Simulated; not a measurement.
# Y2NF2 monolayer: phonon inputs changed

Which inputs matter for the phonons of Y2NF2 monolayer, and which break the run?

Program: an electronic-structure code. Level of theory: DFT PBE, scalar-relativistic, plane waves, PAW; PAW set soft_1. Results are calculated unless marked as measured.

Report form: the programs' logs are mostly left out.

## 1. The starting structure

The cell holds 5 atoms: 1 N, 2 Y and 2 F. Its edges and angles: a = 3.464 Å, b = 3.464 Å, c = 33.200 Å, α = 90.0°, β = 90.0°, γ = 120.0°. Vacuum lies along c.

## 2. Zone-centre response

The cell comes from relaxations at this level that are not shown. The zone centre comes first: it holds the modes that light can see, as far as symmetry allows. No field response is asked, since the mesh shows no gap.

input.yaml reads:

```yaml
crystal:
  lattice:
    - [3.463795817, 0.0, 0.0]
    - [-1.7318979085, 2.999735171, 0.0]
    - [0.0, 0.0, 33.2]
  atoms:
    - { symbol: "N", position: [0.0, 0.0, 0.3012048193] }
    - { symbol: "Y", position: [0.3333333333, 0.6666666667, 0.3412913155] }
    - { symbol: "Y", position: [0.6666666667, 0.3333333333, 0.2611183231] }
    - { symbol: F, position: [0.6666666667, 0.3333333333, 0.3789463523] }
    - { symbol: F, position: [0.3333333333, 0.6666666667, 0.2234632863] }
  periodic: [true, true, false]
kpoints:
  mp_grid: { grid: [12, 12, 1] }
hamiltonian:
  xc: pbe
  pseudopotentials: { kind: paw, paw: { folder: soft_1 } }
scf:
  occupations: { method: methfessel_paxton, width: 0.2 }
output:
  eigenvalues: true
phonons:
  method: dfpt
```

The run is started by

```sh
dft run input.yaml --threads 8 --pin off --max-ram 16384MiB --backend cpu --events-out ev --progress --plain --runs-dir out
```

The job ended after 70 s (8 threads of Arm Neoverse V2, shared host; peak memory 1.8 GiB).

This step gave:

```yaml
gap_on_the_k_mesh: 0 eV
sum_rule_residual_before_enforcement: 7.75e-5 eV/Å²
point_group: -3m
area_per_atom: 2.078 Å²
highest_optical_mode_at_the_zone_centre_no_lo_to_term: 450.0 cm⁻¹
lowest_optical_zone_centre_mode: 124.7 cm⁻¹
```

Patterns of degenerate modes are one choice out of their space. Modes at Γ, with each element's share of the kinetic energy:

| mode | frequency (cm⁻¹) | symmetry | N % | Y % | F % |
| --- | --- | --- | --- | --- | --- |
| 1 | 0.0 | acoustic | 6 | 77 | 17 |
| 2 | 0.0 | acoustic | 6 | 77 | 17 |
| 3 | 0.0 | acoustic | 6 | 77 | 17 |
| 4 | 124.7 | Eg | 0 | 80 | 20 |
| 5 | 124.7 | Eg | 0 | 80 | 20 |
| 6 | 202.7 | A1g | 0 | 67 | 33 |
| 7 | 235.3 | Eg | 0 | 20 | 80 |
| 8 | 235.3 | Eg | 0 | 20 | 80 |
| 9 | 242.2 | Eu | 0 | 16 | 83 |
| 10 | 242.2 | Eu | 0 | 16 | 83 |
| 11 | 357.9 | A2u | 16 | 8 | 76 |
| 12 | 383.9 | A1g | 0 | 33 | 67 |
| 13 | 438.7 | Eu | 94 | 6 | 0 |
| 14 | 438.7 | Eu | 94 | 6 | 0 |
| 15 | 450.0 | A2u | 78 | 14 | 8 |

Displacements in mode 4 (124.7 cm⁻¹), the largest set to 1:
```
N1   0.00  0.00  0.00
Y2  -0.05 -0.92  0.00
Y3   0.05  0.92  0.00
F4  -0.05 -1.00  0.00
F5   0.05  1.00  0.00
```

Displacements in mode 15 (450.0 cm⁻¹), the largest set to 1:
```
N1   0.00  0.00  1.00
Y2   0.00  0.00 -0.12
Y3   0.00  0.00 -0.12
F4   0.00  0.00  0.19
F5   0.00  0.00  0.19
```

Before it was imposed, the acoustic sum rule was missed by 7.8e-5 eV/Å². Small misses are needed for a sound result but don't prove that mesh and cutoff are converged. The lowest optical mode is real, 125 cm⁻¹.

## 3. Phonons on a q mesh

Stability and thermal properties need the whole zone. Linear response on a 6×6×1 q mesh gives force constants as far as a supercell of that size would.

Changes to input.yaml since step 2:

```diff
@@ -23 +23,10 @@
   method: dfpt
+  qmesh: [6, 6, 1]
+  temperatures: { t_max: 1000, t_step: 50 }
+  qpath:
+    path:
+      - [0.0, 0.0, 0.0]
+      - [0.5, 0.0, 0.0]
+      - [0.33333333, 0.33333333, 0.0]
+      - [0.0, 0.0, 0.0]
+    npoints: 10
```

It took 14 min on 8 threads; peak memory 3.2 GiB; 1.8 h of CPU time.

This step gave:

| Item | Value |
| --- | --- |
| sum-rule residual before enforcement | 9.63e-5 eV/Å² |
| lowest frequency on the path | 0 cm⁻¹ |
| highest frequency on the path or at a solved wavevector | 450.0 cm⁻¹ |
| mean frequency | 249.7 cm⁻¹ |
| lowest mode on the q mesh (acoustic modes at Γ apart) | 40.66 cm⁻¹ |
| zero-point energy per atom | 46.44 meV |
| heat capacity at 300 K | 21.84 J/(mol atoms K) |
| vibrational entropy at 300 K | 24.76 J/(mol atoms K) |
| edges of the widest gap between branches, on path and mesh | 247.8, 296.4 cm⁻¹ |

Frequencies (cm⁻¹) solved at each irreducible wavevector; negative means imaginary. Frequencies by wavevector, by row:

```
q in reciprocal lattice units  star  mode 1  mode 2  mode 3  mode 4  mode 13  mode 14  mode 15
                        0 0 0     1       0       0       0   124.7    438.7    438.7      450
                   0 0.1667 0     6    40.7    68.3   105.1   133.3    423.9    433.5    437.7
                   0 0.3333 0     6   107.3   121.3   138.4     151    397.6      421    430.8
                     0 -0.5 0     3   144.8   149.3   160.1   161.1    415.4    429.5    440.3
              0.1667 0.1667 0     6    89.7   112.2   135.9   153.3    405.2    423.6    430.5
              0.1667 0.3333 0    12   139.6   145.6   159.6   171.7    412.4    419.4    430.7
              0.3333 0.3333 0     2   161.8   161.8   178.6   179.2    417.8    430.4    430.4
```

Symmetry leaves 7 wavevectors to solve. The lowest mode among them, the acoustic zeros apart, lies at q = (0, 0.167, 0) and is real, 40.7 cm⁻¹.

## 4. Test: a typed displacement of 0.3 Å

The change under test: a typed displacement of 0.3 Å. A short step drowns in force noise and a long one picks up anharmonic terms. Against the base run the input also has finite displacements, to which this key belongs, in place of linear response, in the unit cell and a cap on SCF iterations.

input.yaml, the sections that differ from step 3:

```yaml
scf:
  occupations: { method: methfessel_paxton, width: 0.2 }
  max_iter: 70
phonons:
  method: fd
  supercell: [1, 1, 1]
  amplitude: 0.3
# crystal, kpoints, hamiltonian, output: as in step 3
```

The job ended after 87 s (8 threads; peak memory 0.96 GiB; 11 min of CPU time).

This step gave:

| Quantity | Value |
| --- | --- |
| sum-rule residual before enforcement | 0.003543 eV/Å² |
| highest optical mode at the zone centre (no LO-TO term) | 450.1 cm⁻¹ |

Patterns of degenerate modes are one choice out of their space. Modes at Γ, with each element's share of the kinetic energy:

```csv
mode,frequency (cm⁻¹),symmetry,N %,Y %,F %
1,0.0,acoustic,6,77,17
2,0.0,acoustic,6,77,17
3,0.0,acoustic,6,77,17
4,124.7,Eg,0,80,20
5,124.7,Eg,0,80,20
6,202.7,A1g,0,67,33
7,235.5,Eg,0,20,80
8,235.5,Eg,0,20,80
9,242.4,Eu,0,16,83
10,242.4,Eu,0,16,83
11,358.0,A2u,16,8,76
12,384.0,A1g,0,33,67
13,438.8,Eu,94,6,0
14,438.8,Eu,94,6,0
15,450.1,A2u,78,14,8
```

With finite displacements and a typed displacement of 0.3 Å in place of linear response, the modes at Γ move by up to 0.2 cm⁻¹. The program judged the typed step too long and went on with 0.01875 Å, as its log says.

## 5. Test: Methfessel-Paxton smearing 0.05 eV

The change under test: Methfessel-Paxton smearing 0.05 eV. Smearing changes how the states near the Fermi level or the gap screen a displacement. Against the base run the input also has a 2×2×1 q mesh.

input.yaml, the sections that differ from step 4:

```yaml
scf:
  occupations: { method: methfessel_paxton, width: 0.05 }
phonons:
  method: dfpt
  qmesh: [2, 2, 1]
  temperatures: { t_max: 1000, t_step: 50 }
  qpath:
    path:
      - [0.0, 0.0, 0.0]
      - [0.5, 0.0, 0.0]
      - [0.33333333, 0.33333333, 0.0]
      - [0.0, 0.0, 0.0]
    npoints: 10
# crystal, kpoints, hamiltonian, output: as in step 4
```

It took 2.2 min on 8 threads; peak memory 1.8 GiB; 17 min of CPU time.

This step gave:

```yaml
sum_rule_residual_before_enforcement: 5.27e-5 eV/Å²
highest_frequency_on_the_path_or_at_a_solved_wavevector: 450.4 cm⁻¹
mean_frequency: 251.1 cm⁻¹
highest_optical_mode_at_the_zone_centre_no_lo_to_term: 450.4 cm⁻¹
lowest_optical_zone_centre_mode: 124.2 cm⁻¹
lowest_mode_on_the_q_mesh_acoustic_modes_at_gamma_apart: 124.2 cm⁻¹
zero_point_energy_per_atom: 46.68 meV
heat_capacity_at_300_k: 21.80 J/(mol atoms K)
vibrational_entropy_at_300_k: 24.59 J/(mol atoms K)
edges_of_the_widest_gap_between_branches_on_path_and_mesh: 247.8, 293.2 cm⁻¹
```

Frequencies (cm⁻¹) solved at each irreducible wavevector; negative means imaginary. Frequencies by wavevector, by row:

```
q in reciprocal lattice units  star  mode 1  mode 2  mode 3  mode 4  mode 13  mode 14  mode 15
                        0 0 0     1       0       0       0   124.2    438.5    438.5    450.4
                     0 -0.5 0     3   141.6   144.8   159.2   160.1    412.1    414.5    439.4
```

Patterns of degenerate modes are one choice out of their space. The modes at Γ (shares of kinetic energy by element, %):

```csv
mode,frequency (cm⁻¹),symmetry,N %,Y %,F %
1,0.0,acoustic,6,77,17
2,0.0,acoustic,6,77,17
3,0.0,acoustic,6,77,17
4,124.2,Eg,0,78,22
5,124.2,Eg,0,78,22
6,202.5,A1g,0,67,33
7,218.1,Eg,0,22,78
8,218.1,Eg,0,22,78
9,242.2,Eu,0,16,83
10,242.2,Eu,0,16,83
11,357.9,A2u,16,8,76
12,383.7,A1g,0,33,67
13,438.5,Eu,94,6,0
14,438.5,Eu,94,6,0
15,450.4,A2u,78,14,8
```

With Methfessel-Paxton smearing 0.05 eV the modes at Γ move by up to 17.2 cm⁻¹.

## 6. Test: SCF threshold 1e-07 eV

The change under test: SCF threshold 1e-07 eV. Left out, the threshold of a response run is 1e-10 eV or tighter, since second derivatives need a tighter ground state than energies do; the typed value is looser. Against the base run the input also has a 2×2×1 q mesh.

Changes to input.yaml since step 5:

```diff
@@ -18,3 +18,4 @@
 scf:
-  occupations: { method: methfessel_paxton, width: 0.05 }
+  occupations: { method: methfessel_paxton, width: 0.2 }
+  convergence: { dr2_threshold: 1.0e-07 }
 output:
```

Wall time 2.2 min (8 threads); peak memory 1.8 GiB.

Numbers from this step:

```yaml
sum_rule_residual_before_enforcement: 0.001688 eV/Å²
highest_frequency_on_the_path_or_at_a_solved_wavevector: 450.0 cm⁻¹
mean_frequency: 254.2 cm⁻¹
highest_optical_mode_at_the_zone_centre_no_lo_to_term: 450.0 cm⁻¹
lowest_optical_zone_centre_mode: 124.7 cm⁻¹
lowest_mode_on_the_q_mesh_acoustic_modes_at_gamma_apart: 124.7 cm⁻¹
zero_point_energy_per_atom: 47.26 meV
heat_capacity_at_300_k: 21.74 J/(mol atoms K)
vibrational_entropy_at_300_k: 24.23 J/(mol atoms K)
edges_of_the_widest_gap_between_branches_on_path_and_mesh: 249.3, 294.3 cm⁻¹
```

Frequencies (cm⁻¹) solved at each irreducible wavevector; negative means imaginary. Frequencies by wavevector, by row:

| q in reciprocal lattice units | star | mode 1 | mode 2 | mode 3 | mode 4 | mode 13 | mode 14 | mode 15 |
| --- | --- | --- | --- | --- | --- | --- | --- | --- |
| 0 0 0 | 1 | 0 | 0 | 0 | 124.7 | 438.7 | 438.7 | 450 |
| 0 -0.5 0 | 3 | 144.8 | 149.3 | 160.1 | 161.1 | 415.4 | 429.5 | 440.3 |

Patterns of degenerate modes are one choice out of their space. Modes at Γ, with each element's share of the kinetic energy:

(Unchanged from step 2.)

With SCF threshold 1e-07 eV the modes at Γ move by less than 0.1 cm⁻¹.

## 7. Outcome

* highest optical mode at the zone centre (no LO-TO term), base: 450 cm⁻¹
* lowest optical zone-centre mode, base: 125 cm⁻¹
* highest optical mode at the zone centre (no LO-TO term), a typed displacement of 0.3 Å: 450 cm⁻¹
* lowest optical zone-centre mode, a typed displacement of 0.3 Å: 125 cm⁻¹
* highest optical mode at the zone centre (no LO-TO term), Methfessel-Paxton smearing 0.05 eV: 450 cm⁻¹
* lowest optical zone-centre mode, Methfessel-Paxton smearing 0.05 eV: 124 cm⁻¹
* highest optical mode at the zone centre (no LO-TO term), SCF threshold 1e-07 eV: 450 cm⁻¹
* lowest optical zone-centre mode, SCF threshold 1e-07 eV: 125 cm⁻¹

What this shows: Of the tests that ran, the largest move (17.2 cm⁻¹) comes with Methfessel-Paxton smearing 0.05 eV. With finite displacements and a typed displacement of 0.3 Å in place of linear response, the modes at Γ move by up to 0.2 cm⁻¹. The program judged the typed step too long and went on with 0.01875 Å, as its log says. With Methfessel-Paxton smearing 0.05 eV the modes at Γ move by up to 17.2 cm⁻¹. With SCF threshold 1e-07 eV the modes at Γ move by less than 0.1 cm⁻¹. With no gap, or one that is small against the smearing, the frequencies hang on the k mesh and the smearing, most of all near Kohn anomalies. The phonon runs are without spin polarisation, although the cell has an odd electron count. In a sheet or slab the interpolated bending branch near Γ is rough, since the rotational sum rule isn't imposed. The starting cell was built on a prototype and not taken from a measurement. These are harmonic frequencies at zero temperature: anharmonic shifts, linewidths and thermal expansion are left out.

[Logs are printed without paths, hosts, clocks, repeated set-up lines and the standing remarks that a program may print on its own settings, such as how far it seeks lower states.]

[Hosts, paths, dates, database ids (printed as entryN), source tags and the programs' standing remarks are cut or masked in the printed files.]
